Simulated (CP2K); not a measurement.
# Inner-shell spectrum of 2-carboxythiophene, part 2 of 2

Wanted: line positions and strengths at the C K edge of 2-carboxythiophene.

CP2K 2026.2; core excitations of 2-carboxythiophene by linear-response TDDFT with core-valence separation.

So far. Step 2 (Geometry): The optimisation converged. Bond lengths (Å): O1–C2 1.227, C2–O3 1.381, C2–C4 1.463, C4–C5 1.386, C4–S8 1.729, C5–C6 1.415, C6–C7 1.383, C7–S8 1.710, O–H 0.979, C–H 1.086.

### 3. C K edge, PBEh(45%), aug-cc-pVDZ (continued)

Level of this step: core excitations by linear-response TDDFT with core-valence separation, all-electron GAPW, PBEh(45%) (CP2K).

224 basis functions. The leading line of an atom is its first one with 35 % of the strongest within 2.5 eV of its lowest line over the strength cut. The first lines with a strength over 0.0015, states within 0.01 eV together:

```
                     atom  energy (eV)  states  strength, one atom
 C2 (bonded to C and 2 O)       283.49       1              0.0668
                                288.00       1              0.0143
                                288.21       1              0.0054
                                289.39       1              0.0019
                                289.64       1              0.0048
                                289.80       1              0.0015
                                289.97       1              0.0019
 C4 (bonded to 2 C and S)       281.78       1              0.0312
                                284.45       1              0.0391
                                285.18       1              0.0163
                                286.01       1              0.0077
                                286.40       1              0.0025
                                287.04       1              0.0015
                                287.37       1              0.0019
 C5 (bonded to 2 C and H)       281.08       1              0.0469
                                284.29       1              0.0088
                                284.92       1              0.0092
                                285.54       1              0.0022
                                285.86       1              0.0034
                                286.69       1              0.0050
                                286.76       1              0.0059
 C6 (bonded to 2 C and H)       281.80       1              0.0372
                                283.00       1              0.0184
                                284.54       1              0.0109
                                285.28       1              0.0057
                                285.68       1              0.0022
                                285.77       1              0.0029
                                286.14       1              0.0024
C7 (bonded to C, S and H)       281.50       1              0.0503
                                284.88       1              0.0274
                                285.25       1              0.0037
                                285.31       1              0.0181
                                286.29       1              0.0065
                                286.46       1              0.0020
                                286.95       1              0.0022
```

On this uncorrected scale the thresholds (GW2X ionisation energy less its shift, from the run below) lie at C2 290.2, C4 287.4, C5 286.8, C6 286.6 and C7 287.4 eV; lines above them are discretised continuum.

Broadened with Gaussians of full width 0.5 eV, alike atoms added (oscillator strength per eV; rows of zeros left out):

```
E (eV)    sum     C2     C4     C5
280.50  0.002  0.000  0.000  0.002
280.75  0.027  0.000  0.000  0.027
281.00  0.088  0.000  0.000  0.082
281.25  0.116  0.000  0.003  0.064
281.50  0.157  0.000  0.025  0.013
281.75  0.173  0.000  0.058  0.001
282.00  0.086  0.000  0.034  0.000
282.25  0.013  0.000  0.005  0.000
282.50  0.003  0.000  0.000  0.000
282.75  0.018  0.000  0.000  0.000
283.00  0.044  0.009  0.000  0.000
283.25  0.085  0.068  0.000  0.000
283.50  0.127  0.124  0.000  0.000
283.75  0.059  0.058  0.000  0.001
284.00  0.022  0.007  0.008  0.006
284.25  0.073  0.000  0.048  0.016
284.50  0.114  0.000  0.071  0.013
284.75  0.102  0.000  0.031  0.014
285.00  0.106  0.000  0.024  0.016
285.25  0.098  0.000  0.029  0.007
285.50  0.056  0.000  0.011  0.006
285.75  0.036  0.000  0.010  0.009
286.00  0.041  0.000  0.017  0.008
286.25  0.039  0.000  0.012  0.005
286.50  0.036  0.000  0.007  0.013
286.75  0.037  0.000  0.005  0.021
287.00  0.028  0.000  0.005  0.011
287.25  0.028  0.000  0.006  0.007
287.50  0.039  0.002  0.007  0.016
287.75  0.068  0.014  0.013  0.018
288.00  0.099  0.033  0.015  0.018
288.25  0.073  0.024  0.008  0.013
288.50  0.037  0.006  0.004  0.012
288.75  0.025  0.001  0.004  0.011
289.00  0.024  0.003  0.006  0.006
289.25  0.036  0.006  0.013  0.003
289.50  0.054  0.014  0.022  0.002
289.75  0.077  0.025  0.026  0.003
290.00  0.081  0.028  0.017  0.009
290.25  0.055  0.015  0.007  0.012
```

### 4. GW2X correction, C K edge

Changed: GW2X switched on. The orbitals of the earlier run with this functional and basis are copied in, so most of the SCF is skipped.

Input file run.inp:

```
&GLOBAL
  PROJECT mol
  RUN_TYPE ENERGY
  PRINT_LEVEL LOW
  PREFERRED_DIAG_LIBRARY SCALAPACK
&END GLOBAL
&FORCE_EVAL
  &DFT
    BASIS_SET_FILE_NAME EMSL_BASIS_SETS
    POTENTIAL_FILE_NAME POTENTIAL
    AUTO_BASIS RI_XAS MEDIUM
    CHARGE 0
    &MGRID
      CUTOFF 300
      REL_CUTOFF 50
      NGRIDS 5
    &END MGRID
    &QS
      METHOD GAPW
    &END QS
    &POISSON
      PERIODIC NONE
      PSOLVER WAVELET
    &END POISSON
    &SCF
      SCF_GUESS RESTART
      EPS_SCF 1.0E-07
      MAX_SCF 60
    &END SCF
    &XC
      &XC_FUNCTIONAL
        &HYB_GGA_XC_PBEH
          _BETA 0.45
        &END HYB_GGA_XC_PBEH
      &END XC_FUNCTIONAL
      &HF
        FRACTION 0.45
        &MEMORY
          MAX_MEMORY 4800
        &END MEMORY
      &END HF
    &END XC
    &XAS_TDP
      &DONOR_STATES
        DEFINE_EXCITED BY_INDEX
        ATOM_LIST 2 4 5 6 7
        STATE_TYPES 1s 1s 1s 1s 1s
        N_SEARCH 12
        LOCALIZE
      &END DONOR_STATES
      TAMM_DANCOFF T
      N_EXCITED 30
      GRID C 150 200
      &KERNEL
        RI_REGION 3
        &XC_FUNCTIONAL
          &HYB_GGA_XC_PBEH
            _BETA 0.45
          &END HYB_GGA_XC_PBEH
        &END XC_FUNCTIONAL
        &EXACT_EXCHANGE
          FRACTION 0.45
        &END EXACT_EXCHANGE
      &END KERNEL
      &GW2X
      &END GW2X
    &END XAS_TDP
    &LOCALIZE
    &END LOCALIZE
  &END DFT
  &SUBSYS
    &CELL
      ABC 15 15 15
      PERIODIC NONE
    &END CELL
    &TOPOLOGY
      &CENTER_COORDINATES
      &END CENTER_COORDINATES
    &END TOPOLOGY
    &COORD
      O     2.267451   -1.246811    1.170780
      C     1.768765   -0.483831    0.348778
      O     2.522869    0.227971   -0.563065
      C     0.335620   -0.222120    0.215823
      C    -0.342884    0.613103   -0.658454
      C    -1.743313    0.580314   -0.460692
      C    -2.105342   -0.280024    0.559730
      S    -0.754674   -1.044496    1.276590
      H     3.448842   -0.025542   -0.370425
      H     0.167470    1.218077   -1.403810
      H    -2.459120    1.161065   -1.038122
      H    -3.105685   -0.497707    0.922867
    &END COORD
    &KIND O
      BASIS_SET aug-cc-pVDZ
      POTENTIAL ALL
    &END KIND
    &KIND C
      BASIS_SET aug-cc-pVDZ
      POTENTIAL ALL
    &END KIND
    &KIND S
      BASIS_SET aug-cc-pVDZ
      POTENTIAL ALL
    &END KIND
    &KIND H
      BASIS_SET aug-cc-pVDZ
      POTENTIAL ALL
    &END KIND
  &END SUBSYS
&END FORCE_EVAL
```

Started as:

```
$ OMP_NUM_THREADS=2 cp2k.psmp -i run.inp -o run.out
```

Numbers of over 12 decimals in the logs are rounded to 6 here.

The log of the run:

```text
 [... SCF ...]
 Total energy:                                              -741.158562
 [...]
  # Start of calculations for donor state of type 1s for atom   5 of kind C
    The following localized MO(s) have been associated with the donor state(s)
    based on the overlap with the components of a minimal STO basis:
                                             Spin   MO index     overlap(sum)
                                                1          7          0.97639
    The next best overlap for spin 1 is 0.00000 for MO with index    1
    Mulliken population analysis retricted to the associated MO(s) yields:
                                                  Spin  MO index     charge
                                                     1         7      0.975
    - GW2X correction for donor MO with spin  1 and MO index    7:
                             iteration                convergence (eV)
                                     1                       11.140224
                                     2                        2.300872
                                     3                        0.036537
                                     4                        0.000008
      Final GW2X shift for this donor MO (eV):   5.627218
    Calculations done:
    First singlet XAS excitation energy (eV):                286.705945
    Ionization potentials for XPS (GW2X):                    292.475200
  # Start of calculations for donor state of type 1s for atom   6 of kind C
    The following localized MO(s) have been associated with the donor state(s)
    based on the overlap with the components of a minimal STO basis:
                                             Spin   MO index     overlap(sum)
                                                1          8          0.97897
    The next best overlap for spin 1 is 0.00000 for MO with index    1
    Mulliken population analysis retricted to the associated MO(s) yields:
                                                  Spin  MO index     charge
                                                     1         8      0.977
    - GW2X correction for donor MO with spin  1 and MO index    8:
                             iteration                convergence (eV)
[...]
Final GW2X shift for this donor MO (eV):   5.690769
    Calculations done:
    First singlet XAS excitation energy (eV):                287.494557
    Ionization potentials for XPS (GW2X):                    292.320702
  # Computing the RI 3-center Exchange integrals for batch    2(/   3) of 1 atoms of kind: C
  # Start of calculations for donor state of type 1s for atom   7 of kind C
    The following localized MO(s) have been associated with the donor state(s)
    based on the overlap with the components of a minimal STO basis:
                                             Spin   MO index     overlap(sum)
[...]
The next best overlap for spin 1 is 0.00000 for MO with index    1
    Mulliken population analysis retricted to the associated MO(s) yields:
                                                  Spin  MO index     charge
[...]
- GW2X correction for donor MO with spin  1 and MO index    5:
                             iteration                convergence (eV)
[...]
Final GW2X shift for this donor MO (eV):   5.143149
    Calculations done:
    First singlet XAS excitation energy (eV):                286.644743
    Ionization potentials for XPS (GW2X):                    292.547935
  # Computing the RI 3-center Exchange integrals for batch    3(/   3) of 2 atoms of kind: C
  # Start of calculations for donor state of type 1s for atom   2 of kind C
    The following localized MO(s) have been associated with the donor state(s)
    based on the overlap with the components of a minimal STO basis:
                                             Spin   MO index     overlap(sum)
[...]
The next best overlap for spin 1 is 0.00000 for MO with index    1
    Mulliken population analysis retricted to the associated MO(s) yields:
                                                  Spin  MO index     charge
[...]
- GW2X correction for donor MO with spin  1 and MO index    4:
                             iteration                convergence (eV)
[...]
Final GW2X shift for this donor MO (eV):   6.419794
    Calculations done:
    First singlet XAS excitation energy (eV):                289.905572
    Ionization potentials for XPS (GW2X):                    296.615694
  # Start of calculations for donor state of type 1s for atom   4 of kind C
    The following localized MO(s) have been associated with the donor state(s)
    based on the overlap with the components of a minimal STO basis:
                                             Spin   MO index     overlap(sum)
                                                1          6          0.97980
    The next best overlap for spin 1 is 0.00000 for MO with index    1
    Mulliken population analysis retricted to the associated MO(s) yields:
                                                  Spin  MO index     charge
                                                     1         6      0.978
    - GW2X correction for donor MO with spin  1 and MO index    6:
                             iteration                convergence (eV)
[...]
3                        0.044110
                                     4                        0.000012
      Final GW2X shift for this donor MO (eV):   4.993577
    Calculations done:
    First singlet XAS excitation energy (eV):                286.772276
    Ionization potentials for XPS (GW2X):                    292.349283
  !===========================================================================!
  !     End of TDDFPT driven X-rays absorption spectroscopy calculations      !
  !===========================================================================!
 ENERGY| Total FORCE_EVAL ( QS ) energy [hartree]           -738.953965
```

The job ended after 66 s (2 threads of Arm Neoverse V1, shared host; peak memory 3.3 GiB; 1.9 min of CPU time).

The closing ENERGY line (-738.954 Ha) differs from the SCF total energy (-741.159 Ha); it is printed after the GW2X step and isn't used here.

Against PBEh(45%) in aug-cc-pVDZ, the leading lines move by +6.42 eV (C2, to 289.91), +4.99 eV (C4, to 286.77), +5.63 eV (C5, to 286.71), +5.70 eV (C6, to 287.50) and +5.14 eV (C7, to 286.64).

```
atom  GW2X shift (eV)  core ionisation energy (eV)  leading line (eV)  term value (eV)
  C2             6.42                       296.62             289.91             6.71
  C4             4.99                       292.35             286.77             5.58
  C5             5.63                       292.48             286.71             5.77
  C6             5.69                       292.32             287.50             4.82
  C7             5.14                       292.55             286.64             5.91
```

### 5. Another basis, C K edge

Changed: basis from aug-cc-pVDZ to 6-31G*.

Input file run.inp:

```
&GLOBAL
  PROJECT mol
  RUN_TYPE ENERGY
  PRINT_LEVEL LOW
  PREFERRED_DIAG_LIBRARY SCALAPACK
&END GLOBAL
&FORCE_EVAL
  &DFT
    BASIS_SET_FILE_NAME EMSL_BASIS_SETS
    POTENTIAL_FILE_NAME POTENTIAL
    AUTO_BASIS RI_XAS MEDIUM
    CHARGE 0
    &MGRID
      CUTOFF 300
      REL_CUTOFF 50
      NGRIDS 5
    &END MGRID
    &QS
      METHOD GAPW
    &END QS
    &POISSON
      PERIODIC NONE
      PSOLVER WAVELET
    &END POISSON
    &SCF
      SCF_GUESS ATOMIC
      EPS_SCF 1.0E-07
      MAX_SCF 60
    &END SCF
    &XC
      &XC_FUNCTIONAL
        &HYB_GGA_XC_PBEH
          _BETA 0.45
        &END HYB_GGA_XC_PBEH
      &END XC_FUNCTIONAL
      &HF
        FRACTION 0.45
        &MEMORY
          MAX_MEMORY 4800
        &END MEMORY
      &END HF
    &END XC
    &XAS_TDP
      &DONOR_STATES
        DEFINE_EXCITED BY_INDEX
        ATOM_LIST 2 4 5 6 7
        STATE_TYPES 1s 1s 1s 1s 1s
        N_SEARCH 12
        LOCALIZE
      &END DONOR_STATES
      TAMM_DANCOFF T
      N_EXCITED 30
      GRID C 150 200
      &KERNEL
        RI_REGION 3
        &XC_FUNCTIONAL
          &HYB_GGA_XC_PBEH
            _BETA 0.45
          &END HYB_GGA_XC_PBEH
        &END XC_FUNCTIONAL
        &EXACT_EXCHANGE
          FRACTION 0.45
        &END EXACT_EXCHANGE
      &END KERNEL
    &END XAS_TDP
    &LOCALIZE
    &END LOCALIZE
  &END DFT
  &SUBSYS
    &CELL
      ABC 15 15 15
      PERIODIC NONE
    &END CELL
    &TOPOLOGY
      &CENTER_COORDINATES
      &END CENTER_COORDINATES
    &END TOPOLOGY
    &COORD
      O     2.267451   -1.246811    1.170780
      C     1.768765   -0.483831    0.348778
      O     2.522869    0.227971   -0.563065
      C     0.335620   -0.222120    0.215823
      C    -0.342884    0.613103   -0.658454
      C    -1.743313    0.580314   -0.460692
      C    -2.105342   -0.280024    0.559730
      S    -0.754674   -1.044496    1.276590
      H     3.448842   -0.025542   -0.370425
      H     0.167470    1.218077   -1.403810
      H    -2.459120    1.161065   -1.038122
      H    -3.105685   -0.497707    0.922867
    &END COORD
    &KIND O
      BASIS_SET 6-31G*
      POTENTIAL ALL
    &END KIND
    &KIND C
      BASIS_SET 6-31G*
      POTENTIAL ALL
    &END KIND
    &KIND S
      BASIS_SET 6-31G*
      POTENTIAL ALL
    &END KIND
    &KIND H
      BASIS_SET 6-31G*
      POTENTIAL ALL
    &END KIND
  &END SUBSYS
&END FORCE_EVAL
```

The log of the run:

```text
 [... SCF ...]
 Total energy:                                              -741.076692
 [...]
  # Start of calculations for donor state of type 1s for atom   5 of kind C
    The following localized MO(s) have been associated with the donor state(s)
    based on the overlap with the components of a minimal STO basis:
                                             Spin   MO index     overlap(sum)
                                                1          7          0.99732
[...]
Mulliken population analysis retricted to the associated MO(s) yields:
                                                  Spin  MO index     charge
                                                     1         6      0.998
    Calculations done:
    First singlet XAS excitation energy (eV):                281.787023
  !===========================================================================!
  !     End of TDDFPT driven X-rays absorption spectroscopy calculations      !
  !===========================================================================!
 ENERGY| Total FORCE_EVAL ( QS ) energy [hartree]           -741.076692
```

The job ended after 85 s (2 threads; peak memory 1.8 GiB).

Against PBEh(45%) in aug-cc-pVDZ, the leading lines move by +0.11 eV (C2, to 283.60), +0.01 eV (C4, to 281.79), +0.01 eV (C5, to 281.09), +0.01 eV (C6, to 281.81) and -0.04 eV (C7, to 281.46).

```
                     atom  energy (eV)  states  strength, one atom
 C2 (bonded to C and 2 O)       283.60       1              0.0663
                                288.10       1              0.0151
                                288.92       1              0.0103
                                289.92       1              0.0073
 C4 (bonded to 2 C and S)       281.79       1              0.0310
                                284.35       1              0.0395
                                285.39       1              0.0160
                                286.49       1              0.0094
 C5 (bonded to 2 C and H)       281.09       1              0.0460
                                284.50       1              0.0089
                                285.48       1              0.0067
                                286.44       1              0.0230
 C6 (bonded to 2 C and H)       281.81       1              0.0356
                                283.12       1              0.0196
                                285.36       1              0.0090
                                285.89       1              0.0251
C7 (bonded to C, S and H)       281.46       1              0.0494
                                284.75       1              0.0327
                                285.45       1              0.0039
                                286.48       1              0.0253
```

### 6. The C K edge level by level

```
           level  exact exchange (%)  C2 (eV)  C4 (eV)  C5 (eV)  C6 (eV)  C7 (eV)
       PBEh(45%)                  45   283.49   281.78   281.08   281.80   281.50
PBEh(45%) + GW2X                  45   289.91   286.77   286.71   287.50   286.64
```

Leading lines.

### 7. Results

```
C 1s ionisation energy, PBEh(45%) + GW2X  : C2 296.62, C4 292.35, C5 292.48, C6 292.32 and C7 292.55 eV
C K edge, leading lines, PBEh(45%) + GW2X : C2 289.91 eV, C4 286.77 eV, C5 286.71 eV, C6 287.50 eV and C7 286.64 eV
```

What this shows: At PBEh(45%) + GW2X the leading lines run from C7 (bonded to C, S and H) to C2 (bonded to C and 2 O) over 3.27 eV. Not shown: PBE at the C K edge, which gave a spurious low root or one that runs against the share of exact exchange. Lines are vertical, at one geometry, with no vibrational structure. GW2X ionisation energies and lines can be off by 1 to 2 eV either way, and a good line position may hide errors that cancel. These values hold no scalar relativity, about 0.1 eV for C 1s. Rydberg lines, and the discretised continuum above threshold, depend on the basis and the box.

[Banner, clock and machine lines of the logs are left out without a mark of their own.]

[Logs are printed without paths, hosts, clocks, repeated set-up lines and the standing remarks that a program may print on its own settings, such as how far it seeks lower states.]

[Hosts, paths, dates, database ids (printed as entryN), source tags and the programs' standing remarks are cut or masked in the printed files.]
